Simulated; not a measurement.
# BiP (model cell, started as rocksalt type): a soft mode frozen in

Aim: this structure of BiP (model cell, started as rocksalt type) is to be tested for unstable modes, and one is followed downhill.

Program: an electronic-structure code. Level of theory: DFT PBEsol, scalar-relativistic, plane waves, norm-conserving pseudopotentials. Results are calculated unless marked as measured.

Report form: the programs' logs are mostly left out.

The structure was built from a prototype and need not be the compound's stable phase.

In doubt: the program warns that the response may not be converged on this k-mesh (step 8), which bears on the force constants and all frequencies.

**1. The starting structure**

The structure is cubic, space group Fm-3m (No. 225). The conventional cell has a = 5.768 Å, b = 5.768 Å, c = 5.768 Å, α = 90.00°, β = 90.00°, γ = 90.00°. Nearest to Bi lie 6 P at 2.88 Å. Nearest to P lie 6 Bi at 2.88 Å. Farther neighbours are not listed.

**2. Response at finite wavevector**

The cell comes from relaxations at this level that are not shown. Stability and thermal properties need the whole zone. Linear response on a 4×4×4 q mesh gives force constants as far as a supercell of that size would.

The input, input.yaml:

```yaml
crystal:
  lattice:
    - [0.0, 2.8838345429, 2.8838345429]
    - [2.8838345429, 0.0, 2.8838345429]
    - [2.8838345429, 2.8838345429, 0.0]
  atoms:
    - { symbol: Bi, position: [0.0, 0.0, 0.0] }
    - { symbol: P, position: [0.5, 0.5, 0.5] }
kpoints:
  mp_grid: { grid: [12, 12, 12] }
hamiltonian:
  xc: pbesol
  pseudopotentials: { kind: nc }
scf:
  occupations: { method: methfessel_paxton, width: 0.2 }
output:
  eigenvalues: true
phonons:
  method: dfpt
  qmesh: [4, 4, 4]
  temperatures: { t_max: 1000, t_step: 50 }
  qpath:
    path:
      - [[0.0, 0.0, 0.0], [0.5, 0.0, 0.5], [0.625, 0.25, 0.625]]
      - [[0.375, 0.375, 0.75], [0.0, 0.0, 0.0], [0.5, 0.5, 0.5], [0.5, 0.25, 0.75], [0.5, 0.0, 0.5]]
    npoints: 10
```

Launch:

```sh
$ dft run input.yaml --threads 4 --pin off --max-ram 7168MiB --backend cpu --events-out ev --progress --plain --runs-dir out
```

Run time: 11 min. Hardware: 4 threads of Intel Xeon Platinum 8375C at 2.90GHz (Ice Lake), shared host; peak memory 4.9 GiB.

Numbers from this step:

| Quantity | Value |
| --- | --- |
| volume per atom | 23.98 Å³ |
| gap on the k-mesh | 0 eV |
| sum-rule residual before enforcement | 1.90e-4 eV/Å² |
| lowest frequency on the path | -162.4 cm⁻¹ |
| point group | m-3m |
| highest frequency on the path or at a solved wavevector | 268.7 cm⁻¹ |
| highest optical mode at the zone centre (no LO-TO term) | -162.4 cm⁻¹ |
| lowest optical zone-centre mode | -162.4 cm⁻¹ |
| lowest mode on the q mesh (acoustic modes at Γ apart) | -162.4 cm⁻¹ |

Frequencies (cm⁻¹) solved at each irreducible wavevector; negative means imaginary. Frequencies by wavevector, by row:

| q in reciprocal lattice units | star | mode 1 | mode 2 | mode 3 | mode 4 | mode 5 | mode 6 |
| --- | --- | --- | --- | --- | --- | --- | --- |
| 0 0 0 | 1 | -162.4 | -162.4 | -162.4 | 0 | 0 | 0 |
| 0 0 0.25 | 8 | 50.7 | 50.7 | 82 | 204.7 | 204.7 | 241.1 |
| 0 0 -0.5 | 4 | 75.3 | 75.3 | 119.2 | 234.5 | 234.5 | 257.1 |
| 0 0.25 0.25 | 6 | 24.9 | 24.9 | 88.5 | 115.3 | 115.3 | 233.2 |
| 0 0.25 -0.5 | 24 | 57.7 | 62.1 | 91.6 | 184.2 | 191.4 | 220.2 |
| 0 0.25 -0.25 | 12 | 47.1 | 70.8 | 104.4 | 129.8 | 223.5 | 245.7 |
| 0 -0.5 -0.5 | 3 | 31.2 | 31.2 | 54.3 | 150 | 150 | 164.2 |
| 0.25 -0.5 -0.25 | 6 | 52.1 | 52.1 | 84.5 | 156 | 156 | 232 |

Interpolated from a 4×4×4 q mesh. The phonon branches at the labelled points (cm⁻¹):

| point | branch 1 | branch 2 | branch 3 | branch 4 | branch 5 | branch 6 |
| --- | --- | --- | --- | --- | --- | --- |
| Γ | -162 | -162 | -162 | 0 | 0 | 0 |
| halfway | 25 | 25 | 88 | 115 | 115 | 233 |
| X | 31 | 31 | 54 | 150 | 150 | 164 |
| halfway | 40 | 52 | 56 | 164 | 164 | 178 |
| U | 52 | 57 | 76 | 152 | 188 | 218 |
| jump to K | 52 | 57 | 76 | 152 | 188 | 218 |
| halfway | 43 | 63 | 92 | 150 | 226 | 252 |
| Γ | -162 | -162 | -162 | 0 | 0 | 0 |
| halfway | 51 | 51 | 82 | 205 | 205 | 241 |
| L | 75 | 75 | 119 | 234 | 234 | 257 |
| halfway | 60 | 66 | 103 | 186 | 195 | 239 |
| W | 52 | 52 | 84 | 156 | 156 | 232 |
| halfway | 48 | 56 | 60 | 160 | 163 | 201 |
| X | 31 | 31 | 54 | 150 | 150 | 164 |

Symmetry leaves 8 wavevectors to solve. The lowest mode among them, the acoustic zeros apart, lies at Γ and is imaginary, 162.4i cm⁻¹, so the energy falls along it.

**3. The mode frozen in, largest atomic shift 0 Å**

The mode followed lies at Γ with frequency 162.4i cm⁻¹ and is 3-fold degenerate, the softest among the wavevectors solved. At small amplitude the distorted cell has space group no. 160 by a symmetry search on the positions. The undistorted cell that holds it gives the zero of energy on the same k mesh.

input.yaml, the sections that differ from step 2:

```yaml
output:
  forces: true
  stress: true
  eigenvalues: true
# crystal, kpoints, hamiltonian, scf: as in step 2
# phonons: removed
```

It took 2.4 s on 4 threads; peak memory 0.48 GiB; 8.7 s of CPU time.

This step gave:

```
pressure                         : -1.95e-4 GPa
energy from the undistorted cell : 0 meV/atom
```

The run ends at a pressure of 0.00 GPa.

**4. The mode frozen in, largest atomic shift 0.22 Å**

The atoms are moved along the unstable eigenvector, the largest shift by 0.22 Å, with the cell fixed.

input.yaml, the sections that differ from step 3:

```yaml
crystal:
  lattice:
    - [0.0, 2.8838345429, 2.8838345429]
    - [2.8838345429, 0.0, 2.8838345429]
    - [2.8838345429, 2.8838345429, 0.0]
  atoms:
    - { symbol: Bi, position: [0.0097919993, -0.0032639998, -0.0032639998] }
    - { symbol: P, position: [0.4339332455, 0.5220222515, 0.5220222515] }
# kpoints, hamiltonian, scf, output: as in step 3
```

It took 6.2 s on 4 threads; peak memory 0.58 GiB.

This step gave:

```
pressure                         : 1.591 GPa
gap on the k-mesh                : 0.1353 eV
energy from the undistorted cell : -14.09 meV/atom
```

The energy, extrapolated to zero smearing, is -14.09 meV/atom against the undistorted cell.

The run ends at a pressure of 1.59 GPa, with forces up to 0.064 eV/Å.

**5. Energy along the mode, all amplitudes (two of the runs are shown above)**

An imaginary frequency means negative curvature, so the energy should fall and then rise again as anharmonic terms take over.

This step gave:

| Item | Value |
| --- | --- |
| depth at the lowest point sampled | 14.09 meV/atom |
| largest atomic shift at that point | 0.22 Å |

Table of energy from the parent by largest atomic shift:

| largest atomic shift (Å) | energy from the parent (meV/atom) |
| --- | --- |
| 0.000 | 0 |
| 0.040 | -1.34 |
| 0.080 | -4.82 |
| 0.140 | -11.1 |
| 0.220 | -14.1 |
| 0.320 | 3.37 |
| 0.450 | 77.1 |

Displacement at unit largest shift by atom:

| atom | x (Å) | y (Å) | z (Å) | size |
| --- | --- | --- | --- | --- |
| Bi1 | -0.086 | 0.086 | 0.086 | 0.149 |
| P2 | 0.577 | -0.577 | -0.577 | 0.999 |

The lowest of the steps tried is at 0.22 Å, 14.1 meV/atom below the parent; the bottom of the well need not coincide with a step.

**6. Relaxing from the distorted cell**

Starting from the lowest point found, all atoms and the cell are let go, so that strain and other modes of the same symmetry can join in.

input.yaml, as its differences from that of step 4:

```diff
@@ -19 +19,6 @@
   eigenvalues: true
+relax:
+  adjacent_minimum: "off"
+  f_tol: 0.002
+  max_steps: 120
+  cell: { stress_tol: 0.03 }
```

Wall time 54 s (4 threads); peak memory 0.68 GiB.

Relaxation path:

| step | energy less that of the first step (eV) | largest force component (eV/Å) | pressure (GPa) | volume (Å³) |
| --- | --- | --- | --- | --- |
| 1 | 0.0000 | 0.0369 | 1.59 | 47.97 |
| 2 | -0.0048 | 0.1038 | -1.70 | 50.26 |
| 3 | -0.0120 | 0.0355 | -0.12 | 49.21 |
| 4 | -0.0124 | 0.0183 | -0.21 | 49.38 |
| 5 | -0.0126 | 0.0014 | 0.01 | 49.34 |
| 6* | -0.0132 | 0.0014 | 0.04 | 49.34 |
| 7 | -0.0132 | 0.0002 | 0.00 | 49.37 |
| 8* | -0.0132 | 0.0002 | 0.00 | 49.37 |

Relaxation steps marked * repeat the geometry before them on a plane-wave basis chosen anew for their cell, so energy and pressure can jump there.

The run keeps the 6 symmetry operations that it works with, so distortions that break them were not tested.

| conventional cell, symmetrised | before | after | change |
| --- | --- | --- | --- |
| a (Å) | 4.078 | 4.065 | -0.3 % |
| b (Å) | 4.078 | 4.065 | -0.3 % |
| c (Å) | 9.990 | 10.353 | +3.6 % |
| volume (Å³/atom) | 23.98 | 24.69 | +2.9 % |

The atoms that moved most (Å, as changes of fractional coordinates times the final cell):

| atom | dx | dy | dz | length |
| --- | --- | --- | --- | --- |
| Bi1 | -0.010 | 0.010 | 0.010 | 0.017 |
| P2 | 0.010 | -0.010 | -0.010 | 0.017 |

The relaxed structure:

```xyz
2
Lattice="-0.0764 2.9504 2.9504 2.8741 0.0000 2.8741 2.8741 2.8741 0.0000" Properties=species:S:1:pos:R:3 pbc="T T T"
Bi   -0.0294    0.0294    0.0294
P     2.9774    2.7707    2.7707
```

Numbers from this step:

| Property | Result |
| --- | --- |
| pressure | -3.03e-4 GPa |
| volume per atom | 24.69 Å³ |
| gap on the k-mesh | 0.1321 eV |

The distorted start has space group R3m; the relaxation ends in R3m.

**7. The new phase in its own primitive cell**

The relaxed structure is symmetrised, reduced to its primitive cell and relaxed tightly, as its phonons need.

input.yaml, the sections that differ from step 6:

```yaml
crystal:
  lattice:
    - [2.0322709532, 1.1733321819, 3.4509405399]
    - [-2.0322709532, 1.1733321819, 3.4509405399]
    - [0.0, -2.3466643638, 3.4509405399]
  atoms:
    - { symbol: Bi, position: [0.995084033, 0.995084033, 0.995084033] }
    - { symbol: P, position: [0.5236742187, 0.5236742187, 0.5236742187] }
kpoints:
  mp_grid: { grid: [9, 9, 9] }
relax:
  adjacent_minimum: "off"
  f_tol: 0.001
  max_steps: 60
  cell: { stress_tol: 0.01 }
# hamiltonian, scf, output: as in step 6
```

Elapsed: 13 s, on 4 threads; peak memory 0.55 GiB.

Little changed from the start: no atom moved by 0.005 Å and no cell edge by 0.1 %.

Numbers from this step:

```yaml
pressure: 0.002005 GPa
volume_per_atom: 24.70 Å³
gap_on_the_k_mesh: 0.4155 eV
direct_gap_on_mesh: 0.6143 eV
```

The largest force component left is 0.40 meV/Å and the pressure is 0.002 GPa, within the tolerances set. The cell now holds 24.70 Å³/atom.

**8. Modes of the new phase, k-mesh 9×9×9, occupations fixed**

A relaxed structure may still be a saddle point, so its zone-centre modes are computed. The response to a homogeneous field gives the Born charges and the dielectric tensor, and its change with displacement the Raman tensors.

The input, input.yaml:

```yaml
crystal:
  lattice:
    - [2.0328266638, 1.1736530216, 3.450916001]
    - [-2.0328266638, 1.1736530216, 3.450916001]
    - [0.0, -2.3473060432, 3.450916001]
  atoms:
    - { symbol: Bi, position: [0.9948947086, 0.9948947086, 0.9948947086] }
    - { symbol: P, position: [0.5238635431, 0.5238635431, 0.5238635431] }
kpoints:
  mp_grid: { grid: [9, 9, 9] }
hamiltonian:
  xc: pbesol
  pseudopotentials: { kind: nc }
scf:
  occupations: { method: fixed }
output:
  eigenvalues: true
phonons:
  method: dfpt
  dielectric: true
  rigid_motions: translations
  raman: true
```

The job ended after 8.3 min (4 threads; peak memory 3.3 GiB).

Numbers from this step:

| Property | Result |
| --- | --- |
| gap on the k-mesh | 0.4154 eV |
| sum-rule residual before enforcement | 1.75e-4 eV/Å² |
| miss of the charge sum rule | 0.06483 e |
| estimated error of the dielectric tensor | 43.39 |
| estimated error of the Born charges | 3.777 e |
| point group | 3m |
| highest optical mode at the zone centre (no LO-TO term) | 201.6 cm⁻¹ |
| lowest optical zone-centre mode | 123.9 cm⁻¹ |
| mean high-frequency dielectric constant | 85.46 |
| largest Born charge (third of the trace) | 6.520 e |
| mean static dielectric constant | 189.5 |
| top of the zone-centre spectrum with the field | 215.7 cm⁻¹ |

Patterns of degenerate modes are one choice out of their space. Modes at Γ, with each element's share of the kinetic energy:

| mode | frequency (cm⁻¹) | symmetry | Bi % | P % |
| --- | --- | --- | --- | --- |
| 1 | 0.0 | acoustic | 87 | 13 |
| 2 | 0.0 | acoustic | 87 | 13 |
| 3 | 0.0 | acoustic | 87 | 13 |
| 4 | 123.9 | E | 13 | 87 |
| 5 | 123.9 | E | 13 | 87 |
| 6 | 201.6 | A1 | 13 | 87 |

Displacements in mode 5 (123.9 cm⁻¹), the largest set to 1:
```
Bi1 -0.15  0.00  0.00
P2   1.00  0.00  0.00
```

Displacements in mode 6 (201.6 cm⁻¹), the largest set to 1:
```
Bi1  0.00  0.00 -0.15
P2   0.00  0.00  1.00
```

High-frequency dielectric tensor, which the program warns is not settled by the k meshes in reach. Tensor:

|  | x | y | z |
| --- | --- | --- | --- |
| x | 82.73 | 0 | 0 |
| y | 0 | 82.73 | 0 |
| z | 0 | 0 | 90.9 |

Static dielectric tensor, which the program warns is not settled by the k meshes in reach. Tensor:

|  | x | y | z |
| --- | --- | --- | --- |
| x | 232.2 | 0 | 0 |
| y | 0 | 232.2 | 0 |
| z | 0 | 0 | 104 |

Optical modes at the zone centre, without and with the macroscopic field of the longitudinal modes; each column is sorted by frequency, so a row need not hold one and the same mode. Modes with and without the field, by row:

| rank among optical modes | no field (cm⁻¹) | q along (1, 0, 0) (cm⁻¹) | q along (0, 0, 1) (cm⁻¹) |
| --- | --- | --- | --- |
| 1 | 123.9 | 123.9 | 123.9 |
| 2 | 123.9 | 201.6 | 123.9 |
| 3 | 201.6 | 207.5 | 215.7 |

Born charge (rows field, columns displacement) (e), principal values of the symmetric part by kind of site:

| atom | atoms with these values | low | middle | high | mean |
| --- | --- | --- | --- | --- | --- |
| Bi1 | 1 | 3.80 | 7.88 | 7.88 | 6.52 |
| P2 | 1 | -7.88 | -7.88 | -3.80 | -6.52 |

In full for P2:

```
-7.88  0.00  0.00
 0.00 -7.88  0.00
 0.00  0.00 -3.80
```

Transverse modes. Lines of the infrared spectrum (strongest = 100):

| position (cm⁻¹) | label | relative intensity |
| --- | --- | --- |
| 124 | E | 100 |
| 202 | A1 | 12 |

Activity x (w_L - w)^4 (n + 1)/w, 532 nm, 300 K; the log calls the Raman tensors unconverged in the k mesh, so the heights are rough; the tensors are static ones, while 532 nm light lies above the computed direct gap, where resonance would change the heights; modes without the macroscopic field alone. Lines of the Raman spectrum (strongest = 100):

| position (cm⁻¹) | label | relative intensity |
| --- | --- | --- |
| 124 | E | 100 |
| 202 | A1 | 9.0 |

Before it was imposed, the acoustic sum rule was missed by 1.8e-4 eV/Å² and the charge sum rule by 0.065 e. The charge miss is large and points to the mesh or the basis. The lowest optical mode is real, 124 cm⁻¹.

The log warns of the k mesh: “the force constants stand on the 9×9×9 k-mesh, whose period is 4.19 times the interband length at k = (0.0000, 0.0000, 0.4444), direct gap 0.614 eV, under 14: take them and everything formed from them as unconverged”.

**9. Results**

```yaml
unstable_mode_of_the_parent: q = (0, 0, 0), 162i cm⁻¹
depth_at_the_lowest_point_sampled: 14.1 meV/atom
largest_atomic_shift_at_that_point: 0.22 Å
space_group_reached_within_0p01_a: R3m
energy_gained_over_the_parent_first_relaxation_on_the_mesh_of_the_frozen_mode: 20.6 meV/atom
volume_per_atom_phase_reached: 24.7 Å³
gap_on_the_k_mesh_phase_reached: 0.416 eV
lowest_optical_zone_centre_mode_phase_reached: 124 cm⁻¹
highest_optical_mode_at_the_zone_centre_no_lo_to_term_phase_reached: 202 cm⁻¹
```

In words: Along this mode the structure falls into R3m, 20.6 meV/atom below the parent. At the parent's cell the well is 14.09 meV/atom deep on the steps tried, with its lowest point at a shift of 0.22 Å. Relaxing atoms and cell changes the gain by +6.56 meV/atom against the lowest step (energies at zero smearing). The new phase has no imaginary mode at the zone centre of its cell; other wavevectors were not checked. Of the 3 patterns followed to their end from this parent, this one reaches the lowest energy. Each path keeps the symmetry of its pattern, so a lower phase may lie along a pattern not tried. With the field response the log warns that the k mesh is coarse for the force constants too, so the frequencies may not be converged. With no gap, or one that is small against the smearing, the frequencies hang on the k mesh and the smearing, most of all near Kohn anomalies. In at least one run the field response is not settled by the k meshes in reach, so its dielectric tensor, Born charges and longitudinal modes are rough. The program warns that the Raman tensors are not converged in the k mesh, so the intensities are rough. Spin-orbit coupling is left out, which can matter for the heavy elements here. A phonon run warned that its eigensolver left some bands unconverged in a pass. The starting cell was built on a prototype and not taken from a measurement, so the phase need not exist.

[Logs are printed without paths, hosts, clocks, repeated set-up lines and the standing remarks that a program may print on its own settings, such as how far it seeks lower states.]

[Hosts, paths, dates, database ids (printed as entryN), source tags and the programs' standing remarks are cut or masked in the printed files.]
